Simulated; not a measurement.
# Lattice dynamics of SiTe2 (model cell, started as fluorite), part 2 of 2

The cell of SiTe2 (model cell, started as fluorite) is at rest. What are its phonons? After the zone centre comes a 4×4×4 q mesh on a 12×12×12 k mesh.

DFT PBEsol, scalar-relativistic, plane waves, PAW.

So far. Step 2 (Zone-centre response): Before it was imposed, the acoustic sum rule was missed by 3.0e-5 eV/Å². Small misses are needed for a sound result but don't prove that mesh and cutoff are converged. The lowest optical mode is real, 83.4 cm⁻¹.

The structure was built from a prototype and need not be the compound's stable phase.

**3. The dispersion (continued)**

Tetrahedra on a 16×16×16 mesh, mean over bins of 2 cm-1. Interpolated from a 4×4×4 q mesh. Phonon density of states against wavenumber; read off at these points:

| wavenumber (cm⁻¹) | phonon density of states (1/cm⁻¹/cell) |
| --- | --- |
| -85.0 | 0.00134 |
| -79.0 | 0.0148 |
| -71.0 | 0.0305 |
| -65.0 | 0.0229 |
| -57.0 | 0.0151 |
| -51.0 | 0.0103 |
| -43.0 | 0.0245 |
| -37.0 | 0.0912 |
| -29.0 | 0.0542 |
| -23.0 | 0.0391 |
| -15.0 | 0.0307 |
| -9.0 | 0.0233 |
| -1.0 | 0.0205 |
| 5.0 | 0.0196 |
| 13.0 | 0.0210 |
| 19.0 | 0.0270 |
| 27.0 | 0.0226 |
| 33.0 | 0.0337 |
| 41.0 | 0.0547 |
| 47.0 | 0.0515 |
| 55.0 | 0.0381 |
| 61.0 | 0.0297 |
| 69.0 | 0.0535 |
| 73.0 | 0.0707 |
| 75.0 | 0.06 |
| 83.0 | 0.0428 |
| 89.0 | 0.0278 |
| 93.0 | 0.0643 |
| 97.0 | 0.0752 |
| 103.0 | 0.164 |
| 105.0 | 0.194 |
| 109.0 | 0.230 |
| 111.0 | 0.228 |
| 117.0 | 1.2e-4 |

The partial phonon density of states has structure finer than the step of the table below, so its rows give means over 10 cm⁻¹, whole bins alone (the curve runs from -94.8 to 130 cm⁻¹). Peaks (cm⁻¹: height): Si 109.9: 0.151; Te -72.2: 0.0287, -36.9: 0.0609, 18.2: 0.0250, 45.0: 0.0448, 74.6: 0.0508, 109.9: 0.0585.

Phonopy on the run's constants, 15x15x15 mesh, Gaussian sigma 2.0 cm-1. Interpolated from a 4×4×4 q mesh. Partial phonon density of states against wavenumber; means over each step; values in 1/cm⁻¹/cell:

| wavenumber (cm⁻¹) | Si | Te |
| --- | --- | --- |
| -80 | 3.1e-4 | 0.0135 |
| -70 | 0.00182 | 0.0260 |
| -60 | 0.00180 | 0.0165 |
| -50 | 0.00195 | 0.0113 |
| -40 | 0.00782 | 0.0381 |
| -30 | 0.0101 | 0.0463 |
| -20 | 0.00868 | 0.0323 |
| -10 | 0.00401 | 0.0193 |
| 0 | 0.00116 | 0.00648 |
| 10 | 0.00483 | 0.0169 |
| 20 | 0.00774 | 0.0216 |
| 30 | 0.00936 | 0.0198 |
| 40 | 0.0109 | 0.0408 |
| 50 | 0.00649 | 0.0381 |
| 60 | 0.00550 | 0.0309 |
| 70 | 0.00784 | 0.0463 |
| 80 | 0.00363 | 0.0414 |
| 90 | 0.00804 | 0.0337 |
| 100 | 0.0611 | 0.0504 |
| 110 | 0.126 | 0.0471 |
| 120 | 0.0109 | 0.00279 |

Symmetry leaves 8 wavevectors to solve. The lowest mode among them, the acoustic zeros apart, lies at q = (0, -0.5, -0.5) and is imaginary, 85.3i cm⁻¹, so the energy falls along it.

**4. Another isotope, element Si, natural mass 28.085 amu**

An isotope changes the mass and not the force constants, so no new electronic calculation is needed; the shifts show which modes move this element.

The same force constants with the mass of Si changed from 28.085 to 29.974 u (phonopy, no LO-TO term). Both lists are sorted by frequency; levels can cross, so a row need not hold one and the same mode. Modes under 3 cm⁻¹ are left out. Isotope shifts, by row:

| q | rank | natural mass (cm⁻¹) | changed mass (cm⁻¹) |
| --- | --- | --- | --- |
| 0 0 0 | 4 | 83.42 | 83.42 |
| 0 0 0 | 5 | 83.42 | 83.42 |
| 0 0 0 | 6 | 83.42 | 83.42 |
| 0 0 0 | 7 | 111.1 | 107.9 |
| 0 0 0 | 8 | 111.1 | 107.9 |
| 0 0 0 | 9 | 111.1 | 107.9 |
| 0 0 0.25 | 1 | -26.97 | -26.9 |
| 0 0 0.25 | 2 | -26.97 | -26.9 |
| 0 0 0.25 | 3 | 35.71 | 35.54 |
| 0 0 0.25 | 4 | 59.21 | 58.95 |
| 0 0 0.25 | 5 | 81.88 | 81.58 |
| 0 0 0.25 | 6 | 81.88 | 81.58 |
| 0 0 0.25 | 7 | 108.9 | 106 |
| 0 0 0.25 | 8 | 108.9 | 106 |
| 0 0 0.25 | 9 | 110.3 | 107.7 |
| 0 0 -0.5 | 1 | -58.13 | -57.89 |
| 0 0 -0.5 | 2 | -17.95 | -17.83 |
| 0 0 -0.5 | 3 | -17.95 | -17.83 |
| 0 0 -0.5 | 4 | 32.97 | 32.97 |
| 0 0 -0.5 | 5 | 66.49 | 66.49 |
| 0 0 -0.5 | 6 | 66.49 | 66.49 |
| 0 0 -0.5 | 7 | 100.2 | 97.64 |
| 0 0 -0.5 | 8 | 100.2 | 97.64 |
| 0 0 -0.5 | 9 | 115.3 | 112 |
| 0 0.25 0.25 | 1 | -6.53 | -6.5 |
| 0 0.25 0.25 | 2 | -6.53 | -6.5 |
| 0 0.25 0.25 | 3 | 36.1 | 36.07 |
| 0 0.25 0.25 | 4 | 39.71 | 39.71 |
| 0 0.25 0.25 | 5 | 66.88 | 66.27 |
| 0 0.25 0.25 | 6 | 66.88 | 66.27 |
| 0 0.25 0.25 | 7 | 90.27 | 87.43 |
| 0 0.25 0.25 | 8 | 110.4 | 108.3 |
| 0 0.25 0.25 | 9 | 110.4 | 108.3 |

A mode of this element alone would shift by -3.20 %. The highest zone-centre frequency without the field goes from 111.1 to 107.9 cm⁻¹ (-2.9 %). The product of the frequency ratios over all optical modes at Γ is 0.916; the product rule, (m/m′)^(3k/2) (M′/M)^(3/2) with k = 1 such atoms and M the mass of the cell, gives 0.916.

**5. Another isotope, element Te, natural mass 127.6 amu**

The same for Te, from 127.60 to 129.91 u.

The same force constants with the mass of Te changed from 127.600 to 129.906 u (phonopy, no LO-TO term). Both lists are sorted by frequency; levels can cross, so a row need not hold one and the same mode. Modes under 3 cm⁻¹ are left out. Isotope shifts, by row:

| q | rank | natural mass (cm⁻¹) | changed mass (cm⁻¹) |
| --- | --- | --- | --- |
| 0 0 0 | 4 | 83.42 | 82.68 |
| 0 0 0 | 5 | 83.42 | 82.68 |
| 0 0 0 | 6 | 83.42 | 82.68 |
| 0 0 0 | 7 | 111.1 | 111 |
| 0 0 0 | 8 | 111.1 | 111 |
| 0 0 0 | 9 | 111.1 | 111 |
| 0 0 0.25 | 1 | -26.97 | -26.75 |
| 0 0 0.25 | 2 | -26.97 | -26.75 |
| 0 0 0.25 | 3 | 35.71 | 35.44 |
| 0 0 0.25 | 4 | 59.21 | 58.75 |
| 0 0 0.25 | 5 | 81.88 | 81.22 |
| 0 0 0.25 | 6 | 81.88 | 81.22 |
| 0 0 0.25 | 7 | 108.9 | 108.7 |
| 0 0 0.25 | 8 | 108.9 | 108.7 |
| 0 0 0.25 | 9 | 110.3 | 110 |
| 0 0 -0.5 | 1 | -58.13 | -57.67 |
| 0 0 -0.5 | 2 | -17.95 | -17.83 |
| 0 0 -0.5 | 3 | -17.95 | -17.83 |
| 0 0 -0.5 | 4 | 32.97 | 32.67 |
| 0 0 -0.5 | 5 | 66.49 | 65.9 |
| 0 0 -0.5 | 6 | 66.49 | 65.9 |
| 0 0 -0.5 | 7 | 100.2 | 99.98 |
| 0 0 -0.5 | 8 | 100.2 | 99.98 |
| 0 0 -0.5 | 9 | 115.3 | 115.1 |
| 0 0.25 0.25 | 1 | -6.53 | -6.48 |
| 0 0.25 0.25 | 2 | -6.53 | -6.48 |
| 0 0.25 0.25 | 3 | 36.1 | 35.78 |
| 0 0.25 0.25 | 4 | 39.71 | 39.36 |
| 0 0.25 0.25 | 5 | 66.88 | 66.45 |
| 0 0.25 0.25 | 6 | 66.88 | 66.45 |
| 0 0.25 0.25 | 7 | 90.27 | 90.25 |
| 0 0.25 0.25 | 8 | 110.4 | 110 |
| 0 0.25 0.25 | 9 | 110.4 | 110 |

A mode of this element alone would shift by -0.89 %. The highest zone-centre frequency without the field goes from 111.1 to 111.0 cm⁻¹ (-0.1 %). The product of the frequency ratios over all optical modes at Γ is 0.971; the product rule, (m/m′)^(3k/2) (M′/M)^(3/2) with k = 2 such atoms and M the mass of the cell, gives 0.971.

**6. Summary of results**

```yaml
space_group_within_0p01_a: Fm-3m
volume_per_atom: 26.6 Å³
electronic_character: no gap on this mesh
highest_optical_mode_at_the_zone_centre_no_lo_to_term: 111 cm⁻¹
lowest_optical_zone_centre_mode: 83.4 cm⁻¹
lowest_mode_on_the_q_mesh_acoustic_modes_at_gamma_apart: -85.3 cm⁻¹
highest_frequency_on_the_path_or_at_a_solved_wavevector: 116 cm⁻¹
imaginary_modes_on_the_4x4x4_q_mesh: yes
```

Modes are clearly imaginary (beyond 10i cm⁻¹) at 6 of the 8 irreducible wavevectors, most at q = (0, -0.5, -0.5) (85.3i cm⁻¹), so this structure is not a minimum of the energy. The optical modes at Γ span 83 to 111 cm⁻¹. The highest mode in this list at Γ, 111.1 cm⁻¹, is mostly motion of Si (90 % of the kinetic energy). With no gap, or one that is small against the smearing, the frequencies hang on the k mesh and the smearing, most of all near Kohn anomalies. Spin-orbit coupling is left out, which can matter for the heavy elements here. The starting cell was built on a prototype and not taken from a measurement, so the phase need not exist. These are harmonic frequencies at zero temperature: anharmonic shifts, linewidths and thermal expansion are left out.

Cost of the run (DFPT phonons, PBEsol, SiTe2, 3 atoms, k-mesh 12×12×12, cutoff 420 eV, q-mesh 4×4×4): 19 min of wall time on 4 threads of Arm Neoverse V2, shared host.

[Logs are printed without paths, hosts, clocks, repeated set-up lines and the standing remarks that a program may print on its own settings, such as how far it seeks lower states.]

[Hosts, paths, dates, database ids (printed as entryN), source tags and the programs' standing remarks are cut or masked in the printed files.]
